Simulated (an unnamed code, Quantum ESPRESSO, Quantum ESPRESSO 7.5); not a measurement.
# 2H-YI2, 1 layer: response to a perpendicular field

How does 2H-YI2, 1 layer respond to a gate-like field without added charge?

Method: plane-wave DFT, PBE, GBRV ultrasoft pseudopotentials (geometry and cross-check by the unnamed code with PAW datasets; geometry under PBE), in Quantum ESPRESSO 7.5.

## Step 1: Set-up

The cell holds 3 atoms: 2 I and 1 Y. Its edges and angles: a = 4.233 Å, b = 4.233 Å, c = 21.177 Å, α = 90.0°, β = 90.0°, γ = 120.0°. It derives from YI2. Vacuum lies along c.

This sheet is a model structure: its symmetry is held, and its stability is not tested here.

## Step 2: Geometry from the unnamed code

The geometry comes first, from a plane-wave PAW code, so that the later runs on this slab share one structure.

File input.yaml:

```yaml
crystal:
  lattice:
    - [4.23324, 0.0, 0.0]
    - [-2.11662, 3.6660933803, 0.0]
    - [0.0, 0.0, 21.1774560205]
  atoms:
    - { symbol: I, position: [0.3333333333, 0.6666666667, 0.4013702114] }
    - { symbol: "Y", position: [0.0, 0.0, 0.5] }
    - { symbol: I, position: [0.3333333333, 0.6666666667, 0.5986297886] }
kpoints:
  mp_grid: { grid: [6, 6, 1] }
hamiltonian:
  xc: pbe
scf:
  occupations: { method: fermi_dirac, width: 0.05 }
  convergence: { dr2_threshold: 1.0e-08 }
efield:
  axis: 3
  dipole_correction: true
  ramp_position: 0.97
  ramp_width: 0.04
relax:
  f_tol: 0.01
  cell: { fix: [c, alpha, beta] }
output:
  write_potential: true
  write_density: true
  volumetric_format: npy
```

On the command line:

```
$ dft run input.yaml --threads 4 --pin off --max-ram 8192MiB --backend cpu --events-out ev --progress --plain --runs-dir out
```

Numbers of over 12 decimals in the logs are rounded to 6 here.

What it wrote:

```text
Warning: relax.cell: scf.convergence.dr2_threshold = 1e-8 eV is looser than the 3e-10 eV advised for a relaxation that steers and ends on the stress (1e-10 eV for each atom of the cell: 3). What an SCF threshold leaves in a stress goes as its square root, and in the free energy as the threshold itself, and one threshold admits the most on a small cell: [figures from the program's tests cut] Set scf.convergence.dr2_threshold to 3e-10 eV or tighter. The threshold is an SCF's pass mark: one that does not reach it within its budget of iterations ends unconverged, or closes short of it on a stop that the run arms, and scf.convergence.dr2_threshold's page says what that costs each kind of run
Engine: dft, x86_64-unknown-linux-gnu
Pseudopotentials: kind: paw
Pseudopotential: I, paw, valence charge 17, recommended cutoff 420 eV (normal), I.paw
Pseudopotential: Y, paw, valence charge 11, recommended cutoff 420 eV (normal), Y.paw
Functional definition: PBE
  parameter kappa = 0.804
  parameter beta = 0.066725
  exchange = pbe_x(kappa = kappa, mu = beta*pi^2/3)
  correlation = pbe_c(beta = beta)
Crystal: 3 atoms, lattice volume = 328.663 Å³
Basis set: ecut = 420 eV, 6353 PW (Γ), exchange–correlation on 60×60×288 points (8 copies of the dense FFT grid, shifted against one another)
Bands: 27, of which v1, the nominal top of the filled ones, is band 23 counted from 1 (22 counted from 0)
Symmetry: 6 space group operations
k-points: 7 of 36 (time reversal used)
Non-local potential: I, projectors of the file, l = 0: 2, l = 1: 2, l = 2: 2, l = 3: 2
Non-local potential: Y, projectors of the file, l = 0: 3, l = 1: 2, l = 2: 2, l = 3: 1
PAW form: soft (Blöchl's): semilocal exchange-correlation on the pseudo side does not see the compensation charge
PAW one-centre angular grid: I, 590 points (default); XC on 64 Gauss nodes
PAW one-centre angular grid: Y, 590 points (default); XC on 64 Gauss nodes
Initial density: superposition of atomic densities (neutral atoms: chi_scale 0, normalization atom), corrected by the library's trained network
Initial wavefunctions: pseudopotential atomic-orbital guess
Functional: x = pbe(κ = 0.804, μ = 0.219515), c = pbe(β = 0.066725)
SCF iter   1: F=—  HF=-18878.159302 eV  |F-HF|=—  |Δ(HF+E_count)|=         —  Δρ=2.43e-3  dr2=3.55e-2  ethr=1.77e-3  p=-0.000 e·Å  D=-2.80e-5 V/Å  ΔV_dip=0.00 eV  dr2_dipole=2.83e-7  V_vac-E_F(+/−)=3.82/3.82 eV  ⟨swp⟩=9.7  Hψ=983  notcnv=0
efield: sawtooth ramp at fractional position 0.9700 (set: `efield.ramp_position`, or a place that a band, a saddle search or an elastic batch's reference lends), width 0.0400; the density the first Hamiltonian is built on has a dipole p = -0.000 e·Å; the dipole correction subtracts the counter field D = -2.80e-5 V/Å, which shifts the + side's vacuum level by +0.00 eV against the − side's; the planar-averaged density in the ramp window peaks in size at 1.3e-5 e/Å³
preconditioner: auto → LDOS  [metal: Δε(μ)=0.005 eV  Ē_g=5.599 eV  σ=0.050 eV  W_gap=0.02  n_scr=54 (ndim 8)  ℏωp=7.4 eV  f_vac=0.634  D(μ)=5.46/eV (n_scr^D=16)  β→1.0]
SCF iter   2: F=—  HF=-18878.154867 eV  |F-HF|=—  |Δ(HF+E_count)|=   4.44e-3  Δρ=1.47e-3  dr2=1.43e-2  ethr=7.89e-5  p=0.000 e·Å  D=5.07e-5 V/Å  ΔV_dip=-0.00 eV  dr2_dipole=3.73e-8  V_vac-E_F(+/−)=3.65/3.65 eV  ⟨swp⟩=2.4  Hψ=437  notcnv=0
SCF iter   3: F=—  HF=-18878.155559 eV  |F-HF|=—  |Δ(HF+E_count)|=   6.92e-4  Δρ=1.03e-3  dr2=6.23e-3  ethr=3.17e-5  p=0.000 e·Å  D=2.98e-5 V/Å  ΔV_dip=-0.00 eV  dr2_dipole=1.52e-8  V_vac-E_F(+/−)=3.72/3.72 eV  ⟨swp⟩=2.0  Hψ=371  notcnv=0
SCF iter   4: F=—  HF=-18878.154731 eV  |F-HF|=—  |Δ(HF+E_count)|=   8.28e-4  Δρ=4.90e-4  dr2=1.71e-3  ethr=1.39e-5  p=0.000 e·Å  D=1.47e-5 V/Å  ΔV_dip=-0.00 eV  dr2_dipole=2.85e-9  V_vac-E_F(+/−)=3.71/3.71 eV  ⟨swp⟩=2.0  Hψ=346  notcnv=0
SCF iter   5: F=—  HF=-18878.154912 eV  |F-HF|=—  |Δ(HF+E_count)|=   1.81e-4  Δρ=2.37e-4  dr2=1.95e-4  ethr=3.80e-6  p=0.000 e·Å  D=6.80e-6 V/Å  ΔV_dip=-0.00 eV  dr2_dipole=7.02e-10  V_vac-E_F(+/−)=3.75/3.75 eV  ⟨swp⟩=2.0  Hψ=347  notcnv=0
SCF iter   6: F=—  HF=-18878.154939 eV  |F-HF|=—  |Δ(HF+E_count)|=   2.79e-5  Δρ=6.21e-5  dr2=1.41e-5  ethr=4.32e-7  p=0.000 e·Å  D=5.12e-6 V/Å  ΔV_dip=-0.00 eV  dr2_dipole=1.23e-10  V_vac-E_F(+/−)=3.75/3.75 eV  ⟨swp⟩=2.0  Hψ=348  notcnv=0
SCF iter   7: F=—  HF=-18878.154959 eV  |F-HF|=—  |Δ(HF+E_count)|=   1.98e-5  Δρ=1.90e-5  dr2=8.80e-7  ethr=3.13e-8  p=0.000 e·Å  D=5.17e-6 V/Å  ΔV_dip=-0.00 eV  dr2_dipole=4.18e-11  V_vac-E_F(+/−)=3.75/3.75 eV  ⟨swp⟩=2.0  Hψ=238  notcnv=0
SCF iter   8: F=—  HF=-18878.154863 eV  |F-HF|=—  |Δ(HF+E_count)|=   9.59e-5  Δρ=4.83e-6  dr2=8.89e-8  ethr=1.95e-9  p=0.000 e·Å  D=5.03e-6 V/Å  ΔV_dip=-0.00 eV  dr2_dipole=1.34e-11  V_vac-E_F(+/−)=3.75/3.75 eV  ⟨swp⟩=2.0  Hψ=272  notcnv=0
SCF iter   9: F=-18878.154864 eV  HF=-18878.154864 eV  |F-HF|=1.21e-7  |Δ(HF+E_count)|=   2.80e-7  Δρ=1.62e-6  dr2=6.04e-9  ethr=2.22e-11  p=0.000 e·Å  D=4.79e-6 V/Å  ΔV_dip=-0.00 eV  dr2_dipole=4.67e-12  V_vac-E_F(+/−)=3.75/3.75 eV  ⟨swp⟩=7.3  Hψ=1232  notcnv=0
SCF 1 converged in 9 iterations: F = -18878.154864 eV  dr2 = 6.04e-9
  greatest PAW one-centre occupation: 0.999 electrons in one spin orbital (limit 2), on the I atom at site 0 (counted from 0), in its partial waves of l = 2
relax step   1: F+E_penalty+E_count = -18878.15486377 eV  Δ(F+E_penalty+E_count) = +0.000e0 eV  max|allowed force component| = 6.659e-1 eV/Å  Δτ_max = 0.0000 Å  P = -1.100 GPa  Ω = 328.663 Å³  fix = [c, alpha, beta]  reactions: c -1.356 GPa  (9 SCF iters, accepted)
Crystal: 3 atoms, lattice volume = 322.634 Å³
Basis set: ecut = 420 eV, 6221 PW (Γ), exchange–correlation on 60×60×288 points (8 copies of the dense FFT grid, shifted against one another)
Initial density: handed on by an earlier stage of this run
Initial wavefunctions: those handed on with the density
iter 1 solved again at ethr=3.84e-4 eV; its pass at ethr=3.10e-3 eV (dr2=1.73e-1 eV) is discarded
SCF iter   1: F=—  HF=-18878.299712 eV  |F-HF|=—  |Δ(HF+E_count)|=         —  Δρ=4.53e-3  dr2=1.74e-1  ethr=3.84e-4  p=-0.000 e·Å  D=-6.65e-6 V/Å  ΔV_dip=0.00 eV  dr2_dipole=1.72e-10  V_vac-E_F(+/−)=3.93/3.93 eV  ⟨swp⟩=1.0  Hψ=1274  notcnv=0
[...]
SCF iter   6: F=—  HF=-18878.283170 eV  |F-HF|=—  |Δ(HF+E_count)|=   1.09e-4  Δρ=1.08e-5  dr2=8.63e-7  ethr=1.09e-8  p=-0.000 e·Å  D=-4.09e-6 V/Å  ΔV_dip=0.00 eV  dr2_dipole=4.02e-12  V_vac-E_F(+/−)=3.65/3.65 eV  ⟨swp⟩=2.0  Hψ=230  notcnv=0
SCF iter   7: F=—  HF=-18878.283170 eV  |F-HF|=—  |Δ(HF+E_count)|=   1.89e-7  Δρ=5.85e-6  dr2=1.12e-7  ethr=1.92e-9  p=-0.000 e·Å  D=-3.88e-6 V/Å  ΔV_dip=0.00 eV  dr2_dipole=2.10e-13  V_vac-E_F(+/−)=3.65/3.65 eV  ⟨swp⟩=3.0  Hψ=391  notcnv=0
SCF iter   8: F=—  HF=-18878.283170 eV  |F-HF|=—  |Δ(HF+E_count)|=   2.75e-7  Δρ=2.60e-6  dr2=2.59e-8  ethr=2.49e-10  p=-0.000 e·Å  D=-3.89e-6 V/Å  ΔV_dip=0.00 eV  dr2_dipole=3.42e-13  V_vac-E_F(+/−)=3.65/3.65 eV  ⟨swp⟩=2.0  Hψ=347  notcnv=0
SCF iter   9: F=-18878.283170 eV  HF=-18878.283170 eV  |F-HF|=1.73e-8  |Δ(HF+E_count)|=   1.21e-7  Δρ=7.49e-7  dr2=1.22e-9  ethr=2.22e-11  p=-0.000 e·Å  D=-3.76e-6 V/Å  ΔV_dip=0.00 eV  dr2_dipole=8.44e-14  V_vac-E_F(+/−)=3.65/3.65 eV  ⟨swp⟩=8.7  Hψ=1101  notcnv=0
SCF 3 converged in 9 iterations: F = -18878.283170 eV  dr2 = 1.22e-9
  greatest PAW one-centre occupation: 0.999 electrons in one spin orbital (limit 2), on the I atom at site 2 (counted from 0), in its partial waves of l = 2
relax step   3: F+E_penalty+E_count = -18878.28317043 eV  Δ(F+E_penalty+E_count) = -1.886e-2 eV  max|allowed force component| = 1.681e-2 eV/Å  Δτ_max = 0.0547 Å  P = -0.105 GPa  Ω = 315.617 Å³  energy of the carried Pulay correction = +3.434e-4 eV  fix = [c, alpha, beta]  reactions: c -0.034 GPa  (9 SCF iters, accepted)
[...]
relax step   4: F+E_penalty+E_count = -18878.28471200 eV  Δ(F+E_penalty+E_count) = -1.542e-3 eV  max|allowed force component| = 1.112e-3 eV/Å  Δτ_max = 0.0051 Å  P = +0.001 GPa  Ω = 312.069 Å³  energy of the carried Pulay correction = +4.392e-4 eV  fix = [c, alpha, beta]  reactions: c -0.003 GPa  (8 SCF iters, accepted)
Initial wavefunctions: pseudopotential atomic-orbital guess (no wavefunctions were taken with the density)
iter 1 solved again at ethr=8.77e-7 eV; its pass at ethr=3.10e-3 eV (dr2=3.95e-4 eV) is discarded
SCF iter   1: F=—  HF=-18878.284161 eV  |F-HF|=—  |Δ(HF+E_count)|=         —  Δρ=1.87e-5  dr2=1.80e-7  ethr=8.77e-7  p=-0.000 e·Å  D=-3.69e-6 V/Å  ΔV_dip=0.00 eV  dr2_dipole=4.27e-14  V_vac-E_F(+/−)=3.64/3.64 eV  ⟨swp⟩=3.6  Hψ=1503  notcnv=0
efield: sawtooth ramp at fractional position 0.9700 (set: `efield.ramp_position`, or a place that a band, a saddle search or an elastic batch's reference lends), width 0.0400; the density the first Hamiltonian is built on has a dipole p = -0.000 e·Å; the dipole correction subtracts the counter field D = -3.69e-6 V/Å, which shifts the + side's vacuum level by +0.00 eV against the − side's; the planar-averaged density in the ramp window peaks in size at 9.3e-6 e/Å³
eigensolver tolerance schedule: the retry pair's looser diagonalisation over-reported the residual by 2188.22 of it (diagonalisation noise at 1.62 of the residual, at the tolerance the schedule requests for it); recorded, not acted on — ethr = c·dr2/N_el stays at c = 1.0e-1
preconditioner: auto → LDOS  [metal: Δε(μ)=0.014 eV  Ē_g=8.278 eV  σ=0.050 eV  W_gap=0.07  n_scr=54 (ndim 8)  ℏωp=8.7 eV  f_vac=0.640  D(μ)=5.09/eV (n_scr^D=10)  β→1.0]
SCF iter   2: F=—  HF=-18878.284231 eV  |F-HF|=—  |Δ(HF+E_count)|=   6.95e-5  Δρ=4.66e-6  dr2=5.07e-8  ethr=4.00e-10  p=-0.000 e·Å  D=-3.68e-6 V/Å  ΔV_dip=0.00 eV  dr2_dipole=1.00e-12  V_vac-E_F(+/−)=3.64/3.64 eV  ⟨swp⟩=3.6  Hψ=427  notcnv=0
SCF iter   3: F=-18878.284231 eV  HF=-18878.284231 eV  |F-HF|=6.52e-9  |Δ(HF+E_count)|=   3.65e-8  Δρ=1.22e-6  dr2=5.10e-9  ethr=2.22e-11  p=-0.000 e·Å  D=-3.64e-6 V/Å  ΔV_dip=0.00 eV  dr2_dipole=7.19e-14  V_vac-E_F(+/−)=3.64/3.64 eV  ⟨swp⟩=9.1  Hψ=1376  notcnv=0
SCF 5 converged in 3 iterations: F = -18878.284231 eV  dr2 = 5.10e-9
relax step   5: F+E_penalty+E_count = -18878.28423068 eV  Δ(F+E_penalty+E_count) = +4.813e-4 eV  max|allowed force component| = 1.089e-3 eV/Å  Δτ_max = 0.0000 Å  P = +0.001 GPa  Ω = 312.069 Å³  fix = [c, alpha, beta]  reactions: c -0.002 GPa  stress off target by 2.64e-3 GPa on what of the cell is left free  SCF on the basis re-selected at this cell (its energy is not comparable with the rows above)  (3 SCF iters)
basis re-selected at this cell: Δ(F+E_penalty+E_count) = +4.813e-4 eV, ΔP = +0.000 GPa vs the last step (what re-selecting the basis moved, of the pressure what is left beyond the Pulay correction that the steps carried, after the strain that the cell walked since its last selection, with what the two solves' SCF thresholds leave and, on support functions, any second-order correction that the steps lacked; it is no m [...]
WARN: The input density's exchange-correlation potential varies sharply where the density is thin. Do not read a vacuum level from v_tot or v_xc, or from such a field of the output density. On a cell that repeats whose density bears no net charge and no dipole along the vacuum's axis use v_es (v_loc + v_h of the components); under efield.dipole_correction with no amplitude use v_es + v_field, which holds any external [...]
SCF converged after 3 iterations
Free energy (F): -18878.284231 eV
Harris-Foulkes:  -18878.284231 eV  (|F-HF|=6.52e-9)
Internal energy: -18878.247983 eV  (E = F + TS)
E sigma→0 (E₀):  -18878.266107 eV
Entropy (-TS):   -0.036248 eV (-12.083 meV/atom)
Fermi energy:    0.688585 eV
Dipole field:    D = -0.000003 V/Å  (p = -0.000006 e·Å, saw-weighted, corrected)
Work function:   Φ+ = 3.6447 eV   Φ− = 3.6447 eV
Levels:          The Fermi level and band energies are counted from a zero that moves with the ramp; work functions are not
--- Per-component energies (eV) ---
  E_band       = -1230.026255
  E_kinetic    = 683.038102
  E_local      = -26343.912867  (includes V_loc(G=0)·N_el)
  E_nonlocal   = -131.256894
  E_hartree    = 12953.124871
  E_xc         = -429.594863
  E_vxc        = -456.525134  (∫ρ·V_xc dr)
  E_paw        = -12458.655436  (= ΣΔE_a)
  E_vpaw       = -887.611508  (= ΣTr[D̂ρ^β])
  E_aug_tail   = -0.000026  (compensation charges beyond the density's cutoff)
  E_efield     = 0.000000  (sawtooth field / dipole correction)
  E_vefield    = 0.000032  (∫n·V_field dr)
  E_ewald      = 6849.009130
  E_smearing   = -0.036248  (= −TS)
  E_closure    = -0.000000  (closes the sum)
  Σ components = -18878.284231   (vs F -18878.284231, Δ=0.00e0)
--- Forces (eV/Å), atoms counted from 1 ---
  atom   1  I      0.00000000    -0.00000000     0.00108917
  atom   2  Y      0.00000000    -0.00000000    -0.00000053
  atom   3  I     -0.00000000    -0.00000000    -0.00108882
  max |Σ_I F_I| component: 1.74e-7 eV/Å
--- Stress (GPa, compression-positive) ---
        0.002645      -0.000000      -0.000000
        0.000000       0.002645      -0.000000
        0.000000      -0.000000      -0.002237
  P = ⅓ Tr σ = 0.0010 GPa (0.010 kbar)
--- Band table (eV; the first three rows and the last of 7) ---
  k-point 0: bands = [... 19 lower, -2.4644, -2.1881, -2.1881, 1.1131, 2.2466, 2.2912, 2.2912, 2.5883]
  k-point 1: bands = [... 19 lower, -2.6739, -2.5009, -2.4350, 0.9244, 2.1745, 2.4376, 2.5161, 2.9327]
  k-point 2: bands = [... 19 lower, -2.8438, -2.8245, -2.5931, 0.4494, 2.6738, 2.7843, 2.9931, 3.4450]
  k-point 6: bands = [... 19 lower, -3.8878, -3.6141, -2.8459, 1.1585, 2.5647, 3.0794, 3.5160, 3.9384]
--- Relaxed structure (4 steps of the walk, 4 accepted, 1 SCFs on fresh bases) ---
  F+E_penalty+E_count = -18878.28423068 eV   max|allowed force component| = 1.089e-3 eV/Å   (the final SCF, on the basis selected at the relaxed cell)
  cell:  # Å, volume = 312.0691 Å³
    - [4.124993, 0, 0]
    - [-2.062496, 3.572349, 0]
    - [0, 0, 21.1774560205]
  atoms:
    - { symbol: I, position: [0.333333, 0.666667, 0.406358] }
    - { symbol: Y, position: [0, -2.878355827004856e-17, 0.500000] }
    - { symbol: I, position: [0.333333, 0.666667, 0.593642] }
```

Run time: 8.1 s. Hardware: 4 threads of Intel Xeon Platinum 8375C at 2.90GHz (Ice Lake), shared host; peak memory 0.66 GiB.

Step by step:

```csv
step,energy less that of the first step (eV),largest force component (eV/Å),pressure (GPa),volume (Å³)
1,0.0000,0.6659,-1.10,328.66
2,-0.1094,0.2156,-0.01,322.63
3,-0.1283,0.0168,-0.10,315.62
4,-0.1298,0.0011,0.00,312.07
5*,-0.1294,0.0011,0.00,312.07
```

Relaxation steps marked * repeat the geometry before them on a plane-wave basis chosen anew for their cell, so energy and pressure can jump there.

Forces are held to the 6 operations that the run works with; a distortion that breaks them can't arise in this run.

```
cell as run  before  after  change
      a (Å)   4.233  4.125  -2.6 %
      b (Å)   4.233  4.125  -2.6 %
```

The atoms that moved most (Å, along periodic axes as changes of fractional coordinates times the final cell, across vacuum about the mean position):

```
atom     dx     dy      dz  length
  I3  0.000  0.000  -0.106   0.106
  I1  0.000  0.000   0.106   0.106
```

Final coordinates:

```cif
data_structure
_symmetry_space_group_name_H-M 'P 1'
_symmetry_Int_Tables_number 1
_cell_length_a 4.1250
_cell_length_b 4.1250
_cell_length_c 21.1775
_cell_angle_alpha 90.000
_cell_angle_beta 90.000
_cell_angle_gamma 120.000
_cell_volume 312.07
loop_
_atom_site_label
_atom_site_type_symbol
_atom_site_fract_x
_atom_site_fract_y
_atom_site_fract_z
_atom_site_occupancy
I1 I 0.33333 0.66667 0.40636 1
Y2 Y 0.00000 0.00000 0.50000 1
I3 I 0.33333 0.66667 0.59364 1
```

Numbers from this step:

* free energy: -18878.2842 eV
* energy at zero smearing: -18878.2661 eV
* smearing term TS: 0.03625 eV
* Fermi energy: 0.6886 eV
* symmetry operations: 6
* work function of the upper face: 3.645 eV
* work function of the lower face: 3.645 eV
* dipole along the normal: -5.78e-6 e·Å

(Continued in part 2 of 6.)

[Logs are printed without paths, hosts, clocks, repeated set-up lines and the standing remarks that a program may print on its own settings, such as how far it seeks lower states.]

[Hosts, paths, dates, database ids (printed as entryN), source tags and the programs' standing remarks are cut or masked in the printed files.]

[Maps of the electrostatic potential energy from the unnamed code leave out the sawtooth potential of an applied field or a dipole correction, so their vacuum need not be flat; planar profiles and work functions include it.]
